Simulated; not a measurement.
## Convergence of a linear-scaling basis for wurtzite SiC, size series (72 atoms)

Wanted: errors and times of a linear-scaling basis for wurtzite SiC, size series (72 atoms). A setting counts as converged where the r.m.s. difference of forces stays under 1 % of the r.m.s. force.

Calculated with an electronic-structure code; Kohn-Sham DFT, PBE, PAW (set soft_2), plane waves.

### 1. The starting structure

The cell holds 72 atoms: 36 Si and 36 C. Cell: a = 9.228 Å, b = 9.228 Å, c = 10.096 Å, α = 90.0°, β = 90.0°, γ = 120.0°. It derives from SiC (wurtzite), repeated 3×3×2. Wurtzite SiC (a = 3.076 Å, c = 5.048 Å), 3 x 3 x 2 conventional cells; every coordinate displaced by a Gaussian of 0.08 Å.

Before any run, some limits are plain. The Brillouin zone is sampled at Γ only, in a cell whose shortest periodic width is 8 Å.

### 2. Plane-wave single point

The first run uses the default basis; a harder plane-wave run follows as the reference for the support functions.

input.yaml

```yaml
crystal:
  lattice:
    - [9.228, 0.0, 0.0]
    - [-4.614, 7.99168, 0.0]
    - [0.0, 0.0, 10.096]
  atoms:
    - { symbol: Si, position: [0.012, 0.0042, 0.00204] }
    - { symbol: C, position: [0.10497, 0.22815, 0.06488] }
    - { symbol: Si, position: [0.10923, 0.22773, 0.25402] }
    - { symbol: C, position: [0.00668, 0.00912, 0.30757] }
    - { symbol: Si, position: [0.00132, 0.00575, 0.49234] }
    - { symbol: C, position: [0.12199, 0.22921, 0.56027] }
    - { symbol: Si, position: [0.12828, 0.2479, 0.75154] }
    - { symbol: C, position: [0.00224, 0.00475, 0.81427] }
    - { symbol: Si, position: [0.01791, 0.33782, 0.01031] }
    - { symbol: C, position: [0.1237, 0.54367, 0.06461] }
    - { symbol: Si, position: [0.11029, 0.54722, 0.25338] }
    - { symbol: C, position: [0.00122, 0.33072, 0.31816] }
    - { symbol: Si, position: [0.00326, 0.34869, 0.50632] }
    - { symbol: C, position: [0.10084, 0.55713, 0.55802] }
    - { symbol: Si, position: [0.09578, 0.54937, 0.75984] }
    - { symbol: C, position: [0.00753, 0.34749, 0.82131] }
    - { symbol: Si, position: [0.994, 0.68191, 7.0e-05] }
    - { symbol: C, position: [0.0763, 0.86792, 0.06232] }
    - { symbol: Si, position: [0.1054, 0.88752, 0.26758] }
    - { symbol: C, position: [0.99471, 0.66873, 0.30716] }
    - { symbol: Si, position: [0.01432, 0.68435, 0.49381] }
    - { symbol: C, position: [0.10294, 0.86271, 0.57335] }
    - { symbol: Si, position: [0.09872, 0.88746, 0.73754] }
    - { symbol: C, position: [0.98918, 0.67202, 0.81957] }
    - { symbol: Si, position: [0.3348, 0.00434, 0.98921] }
    - { symbol: C, position: [0.46227, 0.21284, 0.06101] }
    - { symbol: Si, position: [0.42234, 0.21016, 0.25922] }
    - { symbol: C, position: [0.33691, 0.01547, 0.32213] }
    - { symbol: Si, position: [0.31044, 0.98949, 0.50116] }
    - { symbol: C, position: [0.45468, 0.2369, 0.57509] }
    - { symbol: Si, position: [0.46069, 0.2447, 0.76492] }
    - { symbol: C, position: [0.34898, 0.00601, 0.81649] }
    - { symbol: Si, position: [0.32703, 0.35219, 0.99906] }
    - { symbol: C, position: [0.4378, 0.55488, 0.07179] }
    - { symbol: Si, position: [0.42854, 0.5527, 0.26833] }
    - { symbol: C, position: [0.33216, 0.33752, 0.30774] }
    - { symbol: Si, position: [0.32025, 0.32852, 0.48724] }
    - { symbol: C, position: [0.43936, 0.5622, 0.5629] }
    - { symbol: Si, position: [0.44083, 0.5539, 0.75975] }
    - { symbol: C, position: [0.31363, 0.33213, 0.79935] }
    - { symbol: Si, position: [0.33595, 0.67132, 0.99622] }
    - { symbol: C, position: [0.45577, 0.90605, 0.05989] }
    - { symbol: Si, position: [0.45065, 0.8974, 0.24723] }
    - { symbol: C, position: [0.32074, 0.66446, 0.32433] }
    - { symbol: Si, position: [0.35075, 0.67136, 0.49846] }
    - { symbol: C, position: [0.46364, 0.87344, 0.56827] }
    - { symbol: Si, position: [0.46843, 0.90059, 0.75498] }
    - { symbol: C, position: [0.33146, 0.65398, 0.81792] }
    - { symbol: Si, position: [0.66032, 0.9967, 0.99071] }
    - { symbol: C, position: [0.77402, 0.20299, 0.05285] }
    - { symbol: Si, position: [0.77731, 0.2193, 0.25619] }
    - { symbol: C, position: [0.67287, 0.00608, 0.30276] }
    - { symbol: Si, position: [0.66802, 0.02476, 0.50038] }
    - { symbol: C, position: [0.79385, 0.22743, 0.56958] }
    - { symbol: Si, position: [0.76607, 0.21024, 0.75684] }
    - { symbol: C, position: [0.67166, 0.99944, 0.81428] }
    - { symbol: Si, position: [0.66304, 0.33452, 0.99923] }
    - { symbol: C, position: [0.76356, 0.55367, 0.05655] }
    - { symbol: Si, position: [0.76936, 0.54765, 0.25362] }
    - { symbol: C, position: [0.66064, 0.33104, 0.30862] }
    - { symbol: Si, position: [0.66313, 0.33164, 0.5] }
    - { symbol: C, position: [0.78164, 0.55802, 0.57028] }
    - { symbol: Si, position: [0.77633, 0.56092, 0.75851] }
    - { symbol: C, position: [0.66218, 0.32206, 0.81191] }
    - { symbol: Si, position: [0.6626, 0.66254, 0.00228] }
    - { symbol: C, position: [0.78368, 0.89687, 0.06648] }
    - { symbol: Si, position: [0.77878, 0.89204, 0.24213] }
    - { symbol: C, position: [0.67658, 0.67135, 0.31052] }
    - { symbol: Si, position: [0.65308, 0.64413, 0.51422] }
    - { symbol: C, position: [0.76855, 0.88468, 0.56823] }
    - { symbol: Si, position: [0.77095, 0.87085, 0.7613] }
    - { symbol: C, position: [0.66739, 0.66092, 0.82235] }
kpoints:
  mp_grid: { grid: [1, 1, 1] }
hamiltonian:
  xc: pbe
scf:
  occupations: { method: fixed }
output:
  forces: true
  stress: true
  populations: true
  dos:
    method: { smearing: { sigma: 0.08 } }
    de: 0.1
    projected: { site_lists: { C: [C], Si: [Si] } }
  eigenvalues: true
  write_density: true
  write_potential: true
  volumetric_format: npy
  elf: true
```

On the command line:

```bash
dft run input.yaml --threads 4 --pin off --max-ram 8192MiB --backend cpu --events-out ev --progress --plain --runs-dir out
```

Numbers of over 12 decimals in the logs are rounded to 6 here.

Output:

```text
Engine: dft, aarch64-unknown-linux-gnu
Pseudopotentials: kind: paw
Pseudopotential: Si, paw, valence charge 4, recommended cutoff 420 eV (normal), Si.paw
Pseudopotential: C, paw, valence charge 4, recommended cutoff 420 eV (normal), C.paw
[... 5 lines on functional and potentials left out ...]
Crystal: 72 atoms, lattice volume = 744.552 Å³
Basis set: ecut = 420 eV, 14493 PW (Γ), exchange–correlation on 128×128×144 points (8 copies of the dense FFT grid, shifted against one another)
Bands: 216, of which v1, the nominal top of the filled ones, is band 144 counted from 1 (143 counted from 0)
Symmetry: 1 space group operations
Space group: P1 (ITA 1), of the structure as read, at distance tolerance 9.1e-5 Å
k-points: 1
[... 5 lines on functional and potentials left out ...]
Initial density: superposition of atomic densities (neutral atoms: chi_scale 0, normalization atom), corrected by the library's trained network
Initial wavefunctions: pseudopotential atomic-orbital guess
Functional: x = pbe(κ = 0.804, μ = 0.219515), c = pbe(β = 0.066725)
SCF iter   1: F=—  HF=-31908.631681 eV  |F-HF|=—  |Δ(HF+E_count)|=         —  Δρ=7.30e-3  dr2=3.79e-1  ethr=1.77e-3  ⟨swp⟩=5.0  Hψ=806  notcnv=0  defer=70
preconditioner: auto → Resta (q_TF=auto, 2.329 Å⁻¹)  ε∞=5.0  [insulator: Δε(μ)=1.414 eV  Ē_g=11.515 eV  n_scr=156 (ndim 8)  ℏωp=23.1 eV  f_vac=0.000  ε∞_Penn≈5.0]
SCF iter   2: F=—  HF=-31908.561725 eV  |F-HF|=—  |Δ(HF+E_count)|=   7.00e-2  Δρ=3.57e-3  dr2=6.45e-2  ethr=1.32e-4  ⟨swp⟩=3.0  Hψ=391  notcnv=0  defer=68
SCF iter   3: F=—  HF=-31908.556107 eV  |F-HF|=—  |Δ(HF+E_count)|=   5.62e-3  Δρ=9.71e-4  dr2=5.30e-3  ethr=2.24e-5  ⟨swp⟩=3.0  Hψ=277  notcnv=0  defer=70
SCF iter   4: F=—  HF=-31908.556585 eV  |F-HF|=—  |Δ(HF+E_count)|=   4.78e-4  Δρ=1.85e-4  dr2=2.51e-4  ethr=1.84e-6  ⟨swp⟩=2.0  Hψ=263  notcnv=0  defer=70
SCF iter   5: F=—  HF=-31908.556691 eV  |F-HF|=—  |Δ(HF+E_count)|=   1.06e-4  Δρ=7.05e-5  dr2=4.45e-5  ethr=8.71e-8  ⟨swp⟩=2.0  Hψ=294  notcnv=0  defer=65
SCF iter   6: F=—  HF=-31908.557666 eV  |F-HF|=—  |Δ(HF+E_count)|=   9.76e-4  Δρ=1.75e-5  dr2=2.21e-6  ethr=1.55e-8  ⟨swp⟩=2.0  Hψ=339  notcnv=0  defer=65
SCF iter   7: F=—  HF=-31908.557668 eV  |F-HF|=—  |Δ(HF+E_count)|=   1.51e-6  Δρ=4.15e-6  dr2=1.53e-7  ethr=7.66e-10  ⟨swp⟩=2.0  Hψ=296  notcnv=0  defer=65
SCF iter   8: F=-31908.557668 eV  HF=-31908.557668 eV  |F-HF|=8.79e-9  |Δ(HF+E_count)|=   5.72e-8  Δρ=1.59e-6  dr2=2.22e-8  ethr=3.47e-11  ⟨swp⟩=20.0  Hψ=2005  notcnv=0
SCF 1 converged in 8 iterations: F = -31908.557668 eV  dr2 = 2.22e-8
  greatest PAW one-centre occupation: 0.678 electrons in one spin orbital (limit 2), on the C atom at site 21 (counted from 0), in its partial waves of l = 0
SCF converged after 8 iterations
Free energy (F): -31908.557668 eV
Harris-Foulkes:  -31908.557668 eV  (|F-HF|=8.79e-9)
Internal energy: -31908.557668 eV  (E = F + TS)
E sigma→0 (E₀):  -31908.557668 eV
Fermi energy:    10.145835 eV
--- Per-component energies (eV) ---
  E_band       = 1047.751975
  E_kinetic    = 4948.857201
  E_local      = -3982.877279  (includes V_loc(G=0)·N_el)
  E_nonlocal   = 1877.852120
  E_hartree    = 1245.514324
  E_xc         = -3806.910599
  E_vxc        = -3948.307393  (∫ρ·V_xc dr)
  E_paw        = -22041.519704  (= ΣΔE_a)
  E_vpaw       = -338.802260  (= ΣTr[D̂ρ^β])
  E_aug_tail   = 0.000502  (compensation charges beyond the density's cutoff)
  E_ewald      = -10149.474233
  E_smearing   = -0.000000  (= −TS)
  E_closure    = -0.000000  (closes the sum)
  Σ components = -31908.557668   (vs F -31908.557668, Δ=0.00e0)
--- Forces (eV/Å), atoms counted from 1 ---
  atom   1  Si    -3.39545026     0.41014268    -0.67766829
  atom   2  C      5.35396922    -2.53315598     1.30690348
  atom   3  Si     0.39613146    -0.33472027    -1.04530007
  atom   4  C     -0.68135728    -0.69778350     0.88152054
  atom   5  Si    -2.05963697    -1.01537937     2.63154878
  atom   6  C     -2.39933964    -1.21732905     0.27314060
  atom   7  Si    -8.51924355    -6.63790533    -3.04566420
  atom   8  C      0.05915496     0.46155012    -0.74154442
  atom   9  Si    -6.19585526    -1.18231425    -2.81583502
  atom  10  C     -2.66880208     3.67690775     1.43627648
  atom  11  Si    -1.33605526     1.14167255    -0.74579705
  atom  12  C     -1.48341732     0.49166596     0.09211353
  atom  13  Si     1.70845271    -2.03660317    -0.67243769
  atom  14  C      1.98074205     2.00319132     1.59090770
[...]
atom  71  Si     0.45394373     3.96973912    -2.31630944
  atom  72  C     -2.25963288    -1.01929139    -0.73556236
  max |Σ_I F_I| component: 1.04e-4 eV/Å
--- Stress (GPa, compression-positive) ---
       11.523993       0.165239       0.428976
        0.165239      15.704693       0.984835
        0.428975       0.984833       6.755095
  P = ⅓ Tr σ = 11.3279 GPa (113.279 kbar)
--- Band table (eV) ---
  k-point 0: bands = ["-6.1365", "-5.2835", "-4.8671", "-4.5982", [... 200 levels ...], "16.9106", "16.9428", "17.0533", "17.1221", "17.1378", "17.1605", "17.2658", "17.2680", "17.4007", "17.4348", "17.6878", "17.7850"]
--- Löwdin populations: 72 sites ---
  site symbol       q [e]
     0     Si      2.8827
     1      C      5.0467
     2     Si      2.8484
[...]
71      C      5.0716
  spilling = 0.010750 (of n_electrons = 288.000000)
```

Wall time 5.4 s (4 threads of Arm Neoverse V2, shared host); peak memory 0.82 GiB; 20 s of CPU time.

The column dr2 measures how far the density is from self-consistency, as an energy; F and HF (Harris–Foulkes) agree once it is small.

Numbers from this run:

| Quantity | Value |
| --- | --- |
| free energy | -31908.5577 eV |
| free energy per atom | -443.1744 eV/atom |
| SCF cycles | 8 |
| pressure | 11.33 GPa |
| r.m.s. force component | 2.613 eV/Å |
| longest force | 12.15 eV/Å |
| Fermi energy | 10.15 eV |
| gap (highest filled to lowest empty level) | 1.337 eV |
| spilling of the projection | 0.01075 |

The r.m.s. force component of 2.6 eV/Å sets the scale for the differences below.

### 3. Plane waves at 750 eV (750 eV)

A harder cutoff gives the support functions a reference with less basis error.

input.yaml, the sections that differ from step 2:

```yaml
output:
  forces: true
  eigenvalues: true
basis:
  ecutwfc: "750 eV"
# crystal, kpoints, hamiltonian, scf: as in step 2
```

Output:

```text
[...]
Crystal: 72 atoms, lattice volume = 744.552 Å³
Basis set: ecut = 750 eV, 34743 PW (Γ), exchange–correlation on 180×180×192 points (8 copies of the dense FFT grid, shifted against one another)
Bands: 216, of which v1, the nominal top of the filled ones, is band 144 counted from 1 (143 counted from 0)
Symmetry: 1 space group operations
[...]
k-points: 1
[...]
SCF iter   1: F=—  HF=-31908.765304 eV  |F-HF|=—  |Δ(HF+E_count)|=         —  Δρ=7.35e-3  dr2=3.82e-1  ethr=1.77e-3  ⟨swp⟩=5.0  Hψ=809  notcnv=0  defer=70
[...]
SCF iter   3: F=—  HF=-31908.687122 eV  |F-HF|=—  |Δ(HF+E_count)|=   6.08e-3  Δρ=9.76e-4  dr2=5.31e-3  ethr=2.25e-5  ⟨swp⟩=3.0  Hψ=277  notcnv=0  defer=20
automatic band count: iteration 3 solves 166 bands in place of 216: the levels show a gap, and the empty bands left out lie too high to hold charge; the band table lists the bands solved (type scf.n_extra_bands for more)
SCF iter   4: F=—  HF=-31908.687655 eV  |F-HF|=—  |Δ(HF+E_count)|=   5.33e-4  Δρ=1.86e-4  dr2=2.53e-4  ethr=1.84e-6  ⟨swp⟩=2.0  Hψ=263  notcnv=0  defer=20
[...]
SCF iter   8: F=-31908.688448 eV  HF=-31908.688448 eV  |F-HF|=4.26e-9  |Δ(HF+E_count)|=   4.52e-8  Δρ=1.49e-6  dr2=1.86e-8  ethr=3.47e-11  ⟨swp⟩=13.0  Hψ=767  notcnv=0
SCF 1 converged in 8 iterations: F = -31908.688448 eV  dr2 = 1.86e-8
[...]
SCF converged after 8 iterations
Free energy (F): -31908.688448 eV
[...]
Internal energy: -31908.688448 eV  (E = F + TS)
E sigma→0 (E₀):  -31908.688448 eV
Fermi energy:    10.145409 eV
[...]
Σ components = -31908.688448   (vs F -31908.688448, Δ=0.00e0)
--- Forces (eV/Å), atoms counted from 1 ---
  atom   1  Si    -3.39526417     0.40978330    -0.67747621
  atom   2  C      5.35434255    -2.53289412     1.30630997
  atom   3  Si     0.39629612    -0.33446512    -1.04519217
  atom   4  C     -0.68159353    -0.69821026     0.88229577
[...]
atom  72  C     -2.26036776    -1.01922027    -0.73635734
  max |Σ_I F_I| component: 1.20e-4 eV/Å
--- Band table (eV) ---
[...]
```

Elapsed: 6.5 s, on 4 threads; peak memory 1.6 GiB; 24 s of CPU time.

Forces differ from the reference by 0.48 meV/Å r.m.s., 0.018 % of their size, well within a tolerance of 1 %; the energy by -1.8 meV/atom.

### 4. Support functions medium

With localised support functions most steps grow linearly with size, though the diagonalisation grows faster unless the density matrix is cut; this run measures error and cost at this size. Besides, the program derives a nominal cutoff of 420 eV for this run, against the reference's 750.

This step: Kohn-Sham DFT, PBE, PAW (set soft_2), localised support functions (medium).

input.yaml, the sections that differ from step 3:

```yaml
scf:
  occupations: { method: fixed }
  eigensolver: { kind: { support_functions: { accuracy: medium } } }
  max_iter: 150
# crystal, kpoints, hamiltonian, output: as in step 3
# basis: removed
```

Output:

```text
Warning: scf.eigensolver.kind.support_functions: disabling space-group detection — the functions' gradient is summed over unrotated k-points, so no spatial operation reduces the k-mesh or symmetrises the density; time reversal is kept, so that k and −k are solved as one point where they differ and the mesh holds both, and exact exchange and, on two spinor components, a DFT+U term hold to it where the run has them: [...]
settings of this run that can trade accuracy for cost: scf.eigensolver.kind.support_functions [...]
[...]
Crystal: 72 atoms, lattice volume = 744.552 Å³
Basis set: ecut = 420 eV, 14493 PW (Γ), exchange–correlation on 128×128×144 points (8 copies of the dense FFT grid, shifted against one another)
Bands: 173, of which v1, the nominal top of the filled ones, is band 144 counted from 1 (143 counted from 0)
Symmetry: 1 space group operations
k-points: 1
[...]
SCF iter   1: F=—  HF=-31943.973782 eV  |F-HF|=—  |Δ(HF+E_count)|=         —  Δρ=1.49e-1  dr2=2.06e2  ethr=1.00e-1
[...]
SCF iter   8: F=—  HF=-31908.685510 eV  |F-HF|=—  |Δ(HF+E_count)|=   1.93e-3  Δρ=3.13e-5  dr2=7.72e-6  ethr=2.64e-8  κ⁻¹=4.4e-7(r=6)
SCF iter   9: F=-31908.686511 eV  HF=-31908.686511 eV  |F-HF|=4.11e-7  |Δ(HF+E_count)|=   1.00e-3  Δρ=1.21e-5  dr2=9.36e-7  ethr=2.68e-9
SCF 1 converged in 9 iterations: F = -31908.692047 eV  dr2 = 9.36e-7
[...]
SCF converged after 9 iterations
Stability not checked: this state was not tested for a lower state beside it, because the mixer in use, unlike msr1, does not test its closes by its own steps (another_mixer; see scf.mixing.algorithm and scf.lower_state_search)
Free energy (F): -31908.692047 eV
[...]
Internal energy: -31908.692047 eV  (E = F + TS)
E sigma→0 (E₀):  -31908.692047 eV
Fermi energy:    10.145505 eV
[...]
Σ components = -31908.692047   (vs F -31908.692047, Δ=0.00e0)
--- Forces (eV/Å), atoms counted from 1 ---
  atom   1  Si    -3.39553294     0.40994384    -0.67734653
  atom   2  C      5.35483881    -2.53325663     1.30656943
  atom   3  Si     0.39630860    -0.33442571    -1.04503446
  atom   4  C     -0.68168126    -0.69816870     0.88177324
[...]
atom  72  C     -2.26051717    -1.01923601    -0.73602124
  max |Σ_I F_I| component: 2.59e-3 eV/Å
--- Band table (eV) ---
[...]
```

The job ended after 47 s (4 threads; peak memory 2.4 GiB; 3 min of CPU time).

The program notes that the band table was not solved further than the SCF left it and it switched symmetry off.

Keys that differ from the reference: basis.ecutwfc removed, support_functions.accuracy = "medium" and scf.max_iter = 150.

Forces differ from the reference by 0.24 meV/Å r.m.s., 0.0094 % of their size, well within a tolerance of 1 %; the energy by -0.05 meV/atom. It took 7.2 times the reference's time (shared host, so rough).

### 5. Support functions low

The cell is solved in localised support functions. Besides, the program derives a nominal cutoff of 420 eV for this run, against the reference's 750.

This step: Kohn-Sham DFT, PBE, PAW (set soft_2), localised support functions (low).

input.yaml, the sections that differ from step 4:

```yaml
scf:
  occupations: { method: fixed }
  eigensolver: { kind: { support_functions: { accuracy: low } } }
  max_iter: 150
# crystal, kpoints, hamiltonian, output: as in step 4
```

Output:

```text
[...]
Crystal: 72 atoms, lattice volume = 744.552 Å³
Basis set: ecut = 420 eV, 14493 PW (Γ), exchange–correlation on 128×128×144 points (8 copies of the dense FFT grid, shifted against one another)
Bands: 173, of which v1, the nominal top of the filled ones, is band 144 counted from 1 (143 counted from 0)
Symmetry: 1 space group operations
k-points: 1
[...]
SCF iter   1: F=—  HF=-31943.973782 eV  |F-HF|=—  |Δ(HF+E_count)|=         —  Δρ=1.49e-1  dr2=2.06e2  ethr=1.00e-1
[...]
SCF iter   8: F=—  HF=-31908.685510 eV  |F-HF|=—  |Δ(HF+E_count)|=   1.93e-3  Δρ=3.13e-5  dr2=7.72e-6  ethr=2.64e-8  κ⁻¹=4.4e-7(r=6)
SCF iter   9: F=-31908.686511 eV  HF=-31908.686511 eV  |F-HF|=4.11e-7  |Δ(HF+E_count)|=   1.00e-3  Δρ=1.21e-5  dr2=9.36e-7  ethr=2.68e-9
SCF 1 converged in 9 iterations: F = -31908.692047 eV  dr2 = 9.36e-7
[...]
SCF converged after 9 iterations
[...]
Free energy (F): -31908.692047 eV
[...]
Internal energy: -31908.692047 eV  (E = F + TS)
E sigma→0 (E₀):  -31908.692047 eV
Fermi energy:    10.145505 eV
[...]
Σ components = -31908.692047   (vs F -31908.692047, Δ=0.00e0)
--- Forces (eV/Å), atoms counted from 1 ---
  atom   1  Si    -3.39553294     0.40994384    -0.67734653
  atom   2  C      5.35483881    -2.53325663     1.30656943
  atom   3  Si     0.39630860    -0.33442571    -1.04503446
  atom   4  C     -0.68168126    -0.69816870     0.88177324
[...]
atom  72  C     -2.26051717    -1.01923601    -0.73602124
  max |Σ_I F_I| component: 2.59e-3 eV/Å
--- Band table (eV) ---
[...]
```

Run time: 46 s. Hardware: 4 threads; peak memory 2.4 GiB; 3 min of CPU time.

Keys that differ from the reference: basis.ecutwfc removed, support_functions.accuracy = "low" and scf.max_iter = 150.

Forces differ from the reference by 0.24 meV/Å r.m.s., 0.0094 % of their size, well within a tolerance of 1 %; the energy by -0.05 meV/atom. It took 7.0 times the reference's time (shared host, so rough).

(Part 1 of 3 ends here.)

[Logs are printed without paths, hosts, clocks, repeated set-up lines and the standing remarks that a program may print on its own settings, such as how far it seeks lower states.]

[Hosts, paths, dates, database ids (printed as entryN), source tags and the programs' standing remarks are cut or masked in the printed files.]
